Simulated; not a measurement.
## How well the gap of GaS/GaS (GaSe type multilayer) can be computed

The study climbs from cheap functionals to G0W0 on GaS/GaS (GaSe type multilayer) and then asks what each convergence step is worth.

Calculated with an electronic-structure code; density functionals, hybrids, G0W0, plane waves, PAW.

## 1. The starting structure

The cell holds 8 atoms: 4 Ga and 4 S. Its edges and angles: a = 3.593 Å, b = 3.593 Å, c = 47.900 Å, α = 90.0°, β = 90.0°, γ = 120.0°. Regions: layer 1 (GaS), 4 atoms (2 Ga and 2 S); layer 2 (GaS), 4 atoms (2 Ga and 2 S). Vacuum lies along c.

The structure was relaxed with PBE-D3(BJ). The runs that relaxed it are not among those shown. The Coulomb interaction is cut off across the vacuum.

## 2. PBE bands

Levels along a band path, at the cheap level, show where the edges lie and whether the meshes to come will hold them.

This step: DFT, PBE, plane waves, PAW; PAW set soft_1.

The input, input.yaml:

```yaml
crystal:
  lattice:
    - [3.592628867, 0.0, 0.0]
    - [-1.7963144335, 3.1113078652, 0.0]
    - [0.0, 0.0, 47.9]
  atoms:
    - { symbol: Ga, position: [0.3333333333, 0.6666666667, 0.444875124] }
    - { symbol: Ga, position: [0.3333333333, 0.6666666667, 0.393736938] }
    - { symbol: S, position: [0.6666666667, 0.3333333333, 0.467582251] }
    - { symbol: S, position: [0.6666666667, 0.3333333333, 0.3709468182] }
    - { symbol: Ga, position: [0.6666666667, 0.3333333333, 0.606263062] }
    - { symbol: Ga, position: [0.6666666667, 0.3333333333, 0.555124876] }
    - { symbol: S, position: [0.3333333333, 0.6666666667, 0.6290531818] }
    - { symbol: S, position: [0.3333333333, 0.6666666667, 0.532417749] }
  periodic: [true, true, false]
kpoints:
  mp_grid: { grid: [6, 6, 1] }
  band_path:
    path:
      - [0, 0, 0]
      - [0.5, 0, 0]
      - [0.3333333333333, 0.3333333333333, 0]
      - [0, 0, 0]
    npoints: 10
hamiltonian:
  xc: pbe
  pseudopotentials: { kind: paw, paw: { folder: soft_1 } }
scf:
  occupations: { method: fermi_dirac, width: 0.02 }
  n_extra_bands: 6
output:
  eigenvalues: true
  write_density: true
  write_potential: true
  elf: true
  volumetric_format: npy
```

On the command line:

```sh
$ dft run input.yaml --threads 3 --pin off --max-ram 92160MiB --backend cuda --events-out ev --progress --plain --runs-dir out --devices 1 --max-vram 13GiB
```

Numbers of over 12 decimals in the logs are rounded to 6 here.

The log of the run:

```text
scf.n_extra_bands = 6 over 38 filled bands (N_el = 76.0): the run solves 44 bands
GPUs: using 1 of 1 available (devices: 1).
Engine: dft, x86_64-unknown-linux-gnu
Pseudopotentials: kind: paw
Pseudopotential: Ga, paw, valence charge 13, recommended cutoff 420 eV (normal), soft_1/Ga.paw
Pseudopotential: S, paw, valence charge 6, recommended cutoff 420 eV (normal), soft_1/S.paw
Functional definition: PBE
  parameter kappa = 0.804
  parameter beta = 0.066725
  exchange = pbe_x(kappa = kappa, mu = beta*pi^2/3)
  correlation = pbe_c(beta = beta)
device memory: the entry about to start is reckoned to put 5.9 GiB on a device that reports 61.9 GiB free (of which the cap on the GPU budget leaves the run 13.0 GiB)
GPU FFT provider: cuFFT
GPU libraries: cuBLAS 13.8.2, cuFFT 12.4.0, cuSOLVER 12.3.4
Crystal: 8 atoms, lattice volume = 535.415 Å³
Basis set: ecut = 420 eV, 10265 PW (Γ)
Bands: 44, of which v1, the nominal top of the filled ones, is band 38 counted from 1 (37 counted from 0)
Symmetry: 12 space group operations
Space group: P-3m1 (ITA 164), of the structure as read, at distance tolerance 8.1e-5 Å
k-points: 7 of 36
Non-local potential: Ga, projectors of the file, l = 0: 2, l = 1: 2, l = 2: 3, l = 3: 1
Non-local potential: S, projectors of the file, l = 0: 2, l = 1: 2, l = 2: 1
PAW form: soft (Blöchl's): semilocal exchange-correlation on the pseudo side does not see the compensation charge
PAW one-centre angular grid: Ga, 590 points (default); XC on 64 Gauss nodes
PAW one-centre angular grid: S, 110 points (default); XC on 64 Gauss nodes
Initial density: superposition of atomic densities (neutral atoms: chi_scale 0, normalization atom)
Initial wavefunctions: pseudopotential atomic-orbital guess
GPU buffer pool allocated for 202500 grid points (all kernels)
GPU transforms: local potential and band sums: pruned to the plane-wave sphere, on 25×25×324
Functional: x = pbe(κ = 0.804, μ = 0.219515), c = pbe(β = 0.066725)
SCF iter   1: F=—  HF=-18746.404907 eV  |F-HF|=—  |Δ(HF+E_count)|=         —  Δρ=2.49e-2  dr2=3.78e0  ethr=3.10e-3  ⟨swp⟩=12.6  Hψ=1878  notcnv=0
preconditioner: auto → Resta (q_TF=auto, 1.971 Å⁻¹)  ε∞=2.1  [insulator: Δε(μ)=2.366 eV  Ē_g=13.326 eV  σ=0.020 eV  W_gap=1.00  n_scr=30 (ndim 8)  ℏωp=14.0 eV  f_vac=0.665  D(μ)=0.00/eV (n_scr^D=0)  ε∞_Penn≈2.1  vacuum switching on, ρ_ref=1.3e-2 e/Å³]
SCF iter   2: F=—  HF=-18745.589180 eV  |F-HF|=—  |Δ(HF+E_count)|=   8.16e-1  Δρ=1.31e-2  dr2=7.18e-1  ethr=3.10e-3  ⟨swp⟩=4.9  Hψ=817  notcnv=0  defer=14
SCF iter   3: F=—  HF=-18745.540989 eV  |F-HF|=—  |Δ(HF+E_count)|=   4.82e-2  Δρ=5.66e-3  dr2=1.60e-1  ethr=9.45e-4  ⟨swp⟩=4.1  Hψ=670  notcnv=0  defer=14
SCF iter   4: F=—  HF=-18745.531348 eV  |F-HF|=—  |Δ(HF+E_count)|=   9.64e-3  Δρ=1.58e-3  dr2=9.52e-3  ethr=2.11e-4  ⟨swp⟩=3.6  Hψ=722  notcnv=0  defer=14
SCF iter   5: F=—  HF=-18745.532157 eV  |F-HF|=—  |Δ(HF+E_count)|=   8.09e-4  Δρ=4.05e-4  dr2=2.81e-3  ethr=1.25e-5  ⟨swp⟩=3.0  Hψ=800  notcnv=0  defer=14
SCF iter   6: F=—  HF=-18745.531763 eV  |F-HF|=—  |Δ(HF+E_count)|=   3.94e-4  Δρ=1.98e-4  dr2=5.22e-4  ethr=3.70e-6  ⟨swp⟩=2.6  Hψ=625  notcnv=0  defer=14
SCF iter   7: F=—  HF=-18745.531884 eV  |F-HF|=—  |Δ(HF+E_count)|=   1.21e-4  Δρ=9.43e-5  dr2=8.83e-5  ethr=6.86e-7  ⟨swp⟩=3.6  Hψ=636  notcnv=0  defer=14
SCF iter   8: F=—  HF=-18745.532074 eV  |F-HF|=—  |Δ(HF+E_count)|=   1.91e-4  Δρ=3.11e-5  dr2=7.73e-6  ethr=1.16e-7  ⟨swp⟩=2.9  Hψ=644  notcnv=0  defer=14
SCF iter   9: F=—  HF=-18745.532082 eV  |F-HF|=—  |Δ(HF+E_count)|=   7.54e-6  Δρ=5.92e-6  dr2=3.40e-7  ethr=1.02e-8  ⟨swp⟩=3.0  Hψ=662  notcnv=0  defer=14
SCF iter  10: F=-18745.532082 eV  HF=-18745.532082 eV  |F-HF|=1.99e-9  |Δ(HF+E_count)|=   2.02e-7  Δρ=1.43e-6  dr2=1.13e-8  ethr=1.32e-10  ⟨swp⟩=16.3  Hψ=1327  notcnv=0
SCF 1 converged in 10 iterations: F = -18745.532082 eV  dr2 = 1.13e-8
[...]
device memory: the entry about to start is reckoned to put 4.2 GiB on a device that reports 69.3 GiB free (of which the cap on the GPU budget leaves the run 13.0 GiB)
NSCF: frozen V_eff on 31 k-points
WARN: The output density's exchange-correlation potential varies sharply where the density is thin. Do not read a vacuum level from v_tot or v_xc, or from such a field of the output density. On a cell that repeats whose density bears no net charge and no dipole along the vacuum's axis use v_es (v_loc + v_h of the components); under efield.dipole_correction with no amplitude use v_es + v_field, which holds any externa [...]
SCF converged after 10 iterations
Free energy (F): -18745.532082 eV
Harris-Foulkes:  -18745.532082 eV  (|F-HF|=1.99e-9)
Internal energy: -18745.532082 eV  (E = F + TS)
E sigma→0 (E₀):  -18745.532082 eV
Fermi energy:    -4.923382 eV
--- Per-component energies (eV) ---
  E_band       = -1219.071115
  E_kinetic    = 867.848832
  E_local      = -339622.513348  (includes V_loc(G=0)·N_el)
  E_nonlocal   = -233.489173
  E_hartree    = 169994.447970
  E_xc         = -607.604024
  E_vxc        = -552.841357  (∫ρ·V_xc dr)
  E_paw        = -10400.406274  (= ΣΔE_a)
  E_vpaw       = -1666.974206  (= ΣTr[D̂ρ^β])
  E_aug_tail   = -0.000848  (compensation charges beyond the density's cutoff)
  E_ewald      = 161256.184782
  E_smearing   = -0.000000  (= −TS)
  E_closure    = 0.000000  (closes the sum)
  Σ components = -18745.532082   (vs F -18745.532082, Δ=0.00e0)
--- Band table (eV; the first three rows and the last of 7) ---
  k-point 0: bands = [... 34 lower, -6.9813, -6.9813, -6.6793, -5.9757, -3.7800, -3.4101, -2.6731, -2.5627, ... 2 higher]
  k-point 1: bands = [... 34 lower, -7.3746, -7.3232, -6.4376, -6.0029, -2.7709, -2.6496, -2.4260, -2.2781, ... 2 higher]
  k-point 2: bands = [... 34 lower, -7.9604, -7.8935, -6.7342, -6.6838, -3.6348, -3.3630, -3.1514, -2.9552, ... 2 higher]
  k-point 6: bands = [... 34 lower, -7.9200, -7.9200, -7.5324, -7.5324, -3.6711, -3.4074, -2.3834, -2.3834, ... 2 higher]
```

The job ended after 6.8 s (1 × NVIDIA H100 80GB HBM3 (shared by 6 runs) with 3 threads of AMD EPYC 7R13 (Zen 3), shared host; peak memory 1 GiB; 5.6 s of CPU time).

Numbers from this step:

```
filled bands                    : 38
gap                             : 2.079 eV
valence top at                  : k = (0.100, 0.000, 0.000)
conduction bottom at            : M
least direct gap                : 2.196 eV
cell height                     : 47.9 Å
thickness between outer atoms   : 12.36 Å
ionisation potential (top face) : 5.947 eV
electron affinity (top face)    : 3.868 eV
```

The gap is indirect, with the least direct gap 0.12 eV higher.

The electronic bands at the labelled points (eV, zero at the top of the highest nominally filled band):

| point | band 35 | band 36 | band 37 | band 38 | band 39 | band 40 | band 41 | band 42 |
| --- | --- | --- | --- | --- | --- | --- | --- | --- |
| Γ | -1.03 | -1.03 | -0.73 | -0.03 | 2.17 | 2.54 | 3.27 | 3.38 |
| halfway | -1.74 | -1.68 | -0.51 | -0.30 | 2.80 | 3.00 | 3.22 | 3.26 |
| M | -2.19 | -2.05 | -1.66 | -1.40 | 2.08 | 2.24 | 2.37 | 2.62 |
| halfway | -2.10 | -1.93 | -1.61 | -1.39 | 2.65 | 2.66 | 3.04 | 3.34 |
| K | -1.97 | -1.97 | -1.59 | -1.59 | 2.28 | 2.54 | 3.56 | 3.56 |
| halfway | -2.27 | -2.17 | -0.52 | -0.43 | 3.37 | 3.49 | 3.62 | 3.72 |
| Γ | -1.03 | -1.03 | -0.73 | -0.03 | 2.17 | 2.54 | 3.27 | 3.38 |

ELF in the ca plane at fractional y = 0.333, with atoms of S and Ga within 0.2 Å of it. It is the smooth field of the valence electrons, not physical close to the nuclei.

Values, 5 rows by 16 columns, each cell a mean:
```
0.00 0.00 0.00 0.00 0.01 0.21 0.73 0.77 0.68 0.17 0.16 0.66 0.77 0.54 0.11 0.33
0.00 0.00 0.00 0.00 0.02 0.36 0.87 0.35 0.62 0.15 0.13 0.64 0.31 0.77 0.04 0.16
0.00 0.00 0.00 0.00 0.01 0.22 0.74 0.76 0.69 0.17 0.16 0.67 0.75 0.56 0.10 0.31
0.00 0.00 0.00 0.00 0.00 0.02 0.17 0.37 0.31 0.33 0.34 0.30 0.38 0.11 0.41 0.68
0.00 0.00 0.00 0.00 0.00 0.01 0.14 0.33 0.29 0.34 0.35 0.28 0.34 0.09 0.43 0.69
```
Columns run along c (16.0 Å, from fractional 0.22 to 0.55 of the cell), rows up along a (3.6 Å). Atoms in or near the plane, at fractional coordinates: S at (0.47, 0.67), S at (0.37, 0.67).

Electrostatic potential energy in the ca plane at fractional y = 0.333, with atoms of S and Ga within 0.2 Å of it. With pseudopotentials it is smooth inside the atoms' cores, unlike the true potential.

Values in eV, 5 rows by 16 columns, each cell a mean:
```
  0   0   0   0   0   0  -3 -24 -12  -3  -3 -11 -25  -3  -1  -8
  0   0   0   0   0   0  -6 -41 -24  -2  -2 -22 -41  -8  -1  -9
  0   0   0   0   0   0  -3 -26 -13  -3  -3 -12 -27  -4  -1  -8
  0   0   0   0   0   0  -1  -4  -8  -6  -5  -9  -4  -1  -2  -7
  0   0   0   0   0   0  -1  -4  -9  -6  -6  -9  -4  -1  -2  -7
```
Columns run along c (16.0 Å, from fractional 0.22 to 0.55 of the cell; values clipped at the 3rd and 97th percentile), rows up along a (3.6 Å). Atoms in or near the plane, at fractional coordinates: S at (0.47, 0.67), S at (0.37, 0.67).

## 3. PBE+SOC

Spin-orbit coupling can split or shift the edges; a non-collinear run measures by how much.

This step: DFT, PBE with spin-orbit coupling, plane waves, PAW; PAW set soft_1.

Changes to input.yaml since step 2:

```diff
@@ -19,18 +19,17 @@
     path:
-      - [0, 0, 0]
-      - [0.5, 0, 0]
-      - [0.3333333333333, 0.3333333333333, 0]
-      - [0, 0, 0]
-    npoints: 10
+      - [0.0, 0.0, 0.0]
+      - [0.5, 0.0, 0.0]
+      - [0.3333333333, 0.3333333333, 0.0]
+      - [0.1, 0.0, 0.0]
+    npoints: 1
 hamiltonian:
   xc: pbe
-  pseudopotentials: { kind: paw, paw: { folder: soft_1 } }
+  pseudopotentials: { kind: paw_fr, paw: { folder: soft_1 } }
 scf:
-  occupations: { method: fermi_dirac, width: 0.02 }
-  n_extra_bands: 6
+  occupations: { method: fixed }
+  n_extra_bands: 12
+magnetization:
+  noncollinear: true
+  spin_orbit: true
 output:
   eigenvalues: true
-  write_density: true
-  write_potential: true
-  elf: true
-  volumetric_format: npy
```

The log of the run:

```text
[...]
GPUs: using 1 of 1 available (devices: 1).
[...]
non-collinear run that drives no moment, with spin-orbit: no starting moment large enough to seed its density (crystal.atoms[].spin), no starting occupations that ask for one, no magnetisation constraint and no magnetic field, so the semilocal B_xc is pinned to zero
[...]
GPU FFT provider: cuFFT
[...]
k-point 0: bands = [... 72 lower, -6.6739, -6.6739, -5.9733, -5.9733, -3.7794, -3.7794, -3.4098, -3.4098, ... 8 higher]
  k-point 1: bands = [... 72 lower, -6.4363, -6.4363, -6.0019, -6.0019, -2.7704, -2.7704, -2.6494, -2.6494, ... 8 higher]
  k-point 2: bands = [... 72 lower, -6.7334, -6.7334, -6.6831, -6.6831, -3.6347, -3.6347, -3.3630, -3.3630, ... 8 higher]
  k-point 6: bands = [... 72 lower, -7.5424, -7.5424, -7.5226, -7.5226, -3.6708, -3.6708, -3.4063, -3.4063, ... 8 higher]
[key lines of the parts left out:]
SCF converged after 11 iterations
Magnetization: |M| = 0.0000 μB,  M = (+0.0000, +0.0000, +0.0000) μB
Free energy (F): -18745.874207 eV
Fermi energy:    -5.973274 eV
```

Run time: 14 s. Hardware: 1 × NVIDIA H100 80GB HBM3 (shared by 6 runs) with 3 threads; peak memory 1.1 GiB; 21 s of CPU time.

This step gave:

| Item | Value |
| --- | --- |
| gap | 2.078 eV |
| valence top at | k = (0.100, 0.000, 0.000) |
| conduction bottom at | M |
| least direct gap | 2.194 eV |
| ionisation potential (top face) | 5.946 eV |
| electron affinity (top face) | 3.867 eV |

The gap is that of PBE.

## 4. HSE06

The screened hybrid is the usual rung above semilocal functionals: a quarter of exact exchange, cut off beyond a few ångström.

This step: DFT, HSE06, plane waves, PAW; PAW set soft_1.

Changes to input.yaml since step 3:

```diff
@@ -25,10 +25,7 @@
 hamiltonian:
-  xc: pbe
-  pseudopotentials: { kind: paw_fr, paw: { folder: soft_1 } }
+  xc: hse06
+  pseudopotentials: { kind: paw, paw: { folder: soft_1 } }
 scf:
   occupations: { method: fixed }
-  n_extra_bands: 12
-magnetization:
-  noncollinear: true
-  spin_orbit: true
+  n_extra_bands: 6
 output:
```

The log of the run:

```text
[...]
GPUs: using 1 of 1 available (devices: 1).
[...]
davidson cushion auto → on  (no smearing: the cushion is to keep the highest requested band from converging to the state above it; pin scf.eigensolver.cushion to override)
[...]
GPU FFT provider: cuFFT
GPU libraries: cuBLAS 13.8.2, cuFFT 12.4.0, cuSOLVER 12.3.4
Crystal: 8 atoms, lattice volume = 535.415 Å³
Basis set: ecut = 420 eV, 10265 PW (Γ)
[...]
k-point 0: bands = [... 34 lower, -7.6724, -7.6724, -7.2908, -6.5431, -3.3551, -2.9873, -2.2564, -2.1403, ... 2 higher]
  k-point 1: bands = [... 34 lower, -8.1002, -8.0432, -7.0558, -6.5938, -2.2959, -2.1774, -2.0659, -1.8951, ... 2 higher]
  k-point 2: bands = [... 34 lower, -8.7406, -8.6671, -7.3617, -7.3168, -3.4321, -3.1459, -2.7257, -2.5109, ... 2 higher]
  k-point 6: bands = [... 34 lower, -8.7369, -8.7369, -8.2171, -8.2171, -3.5547, -3.2813, -1.8851, -1.8851, ... 2 higher]
  the weakly bound empty levels are not read free of the cell's end (exact_exchange)
[key lines of the parts left out:]
Free energy (F): -18749.887495 eV
Fermi energy:    -6.543066 eV
```

Run time: 45 s. Hardware: 1 × NVIDIA H100 80GB HBM3 (shared by 6 runs) with 3 threads; peak memory 2 GiB; 72 s of CPU time.

This step gave:

| Item | Value |
| --- | --- |
| gap | 2.805 eV |
| valence top at | k = (0.100, 0.000, 0.000) |
| conduction bottom at | M |
| least direct gap | 3.188 eV |
| ionisation potential (top face) | 6.528 eV |
| electron affinity (top face) | 3.723 eV |

The gap stands +0.73 eV against PBE.

## 5. G0W0, 6×6×1 mesh, 284 empty bands, screening to 38 eV, PAW set soft_1 files

Now the one-shot GW correction: screening in the RPA, then the self-energy of the levels asked for. This step takes PAW set soft_1 files.

This step: G0W0 on PBE, plane waves, PAW; PAW set soft_1.

Changes to input.yaml since step 4:

```diff
@@ -17,11 +17,4 @@
   mp_grid: { grid: [6, 6, 1] }
-  band_path:
-    path:
-      - [0.0, 0.0, 0.0]
-      - [0.5, 0.0, 0.0]
-      - [0.3333333333, 0.3333333333, 0.0]
-      - [0.1, 0.0, 0.0]
-    npoints: 1
 hamiltonian:
-  xc: hse06
+  xc: pbe
   pseudopotentials: { kind: paw, paw: { folder: soft_1 } }
@@ -29,4 +22,7 @@
   occupations: { method: fixed }
-  n_extra_bands: 6
-output:
-  eigenvalues: true
+gw:
+  n_empty_bands: 284
+  ecut_chi: 38
+  qp_bands: [v2, c2]
+  qp_kpoints: band_edges
+  screening: { model: contour_deformation }
```

The log of the run:

```text
GPUs: using 1 of 1 available (devices: 1).
[...]
GPU FFT provider: cuFFT
GPU libraries: cuBLAS 13.8.2, cuFFT 12.4.0, cuSOLVER 12.3.4
Crystal: 8 atoms, lattice volume = 535.415 Å³
Basis set: ecut = 420 eV, 10265 PW (Γ)
Bands: 46, of which v1, the nominal top of the filled ones, is band 38 counted from 1 (37 counted from 0)
Symmetry: 12 space group operations
[...]
k-points: 7 of 36
[...]
1    40     -2.6496   -10.4178    -3.4600   -15.0704  0.7792    -1.4312    -1.4569  root
[...]
6    37     -7.5324   -16.4076     2.1180   -13.8615  0.7620    -7.9637    -7.9604  root
     6    38     -7.5324   -16.4076     2.1180   -13.8615  0.7620    -7.9637    -7.9604  root
     6    39     -3.6711    -7.1624    -3.1549   -10.8056  0.7914    -3.1796    -3.1828  root
     6    40     -3.4074    -7.5334    -3.2067   -11.2721  0.7871    -2.8711    -2.8753  root
[key lines of the parts left out:]
SCF converged after 10 iterations
Free energy (F): -18745.532082 eV
Fermi energy:    -5.975641 eV
```

Elapsed: 29 s, on 1 × NVIDIA H100 80GB HBM3 (shared by 6 runs) with 3 threads; peak memory 1.7 GiB.

Numbers from this step:

| Quantity | Value |
| --- | --- |
| bands summed | 322 |
| plane waves in the screening matrix | 271 |
| G0W0 gap on the mesh | 2.977 eV |
| k of the valence top | 0, 0, 0 |
| k of the conduction bottom | 0, -0.5, 0 |
| starting gap on the mesh | 2.108 eV |
| least direct G0W0 gap on the computed points | 3.496 eV |

The gap on the mesh goes from 2.11 eV to 2.98 eV, a correction of +0.87 eV. Between the two edge states, bare exchange in place of the xc potential would open the gap by 5.78 eV, and correlation takes back 4.91 eV. The start differs from the 2.08 eV found before because this mesh misses an edge.

(Part 1 of 2 ends here.)

[Paths, hosts, dates, memory and timing lines, banners, echoed tables and standing remarks are left out of the program output.]

[Logs are printed without paths, hosts, clocks, repeated set-up lines and the standing remarks that a program may print on its own settings, such as how far it seeks lower states.]

[Runs of the session that timed out or met a known fault of the program may be left out.]

[Cells called generated may have been cut or substituted from an entry of the Crystallography Open Database or the Materials Project.]

[Hosts, paths, dates, database ids (printed as entryN), source tags and the programs' standing remarks are cut or masked in the printed files.]
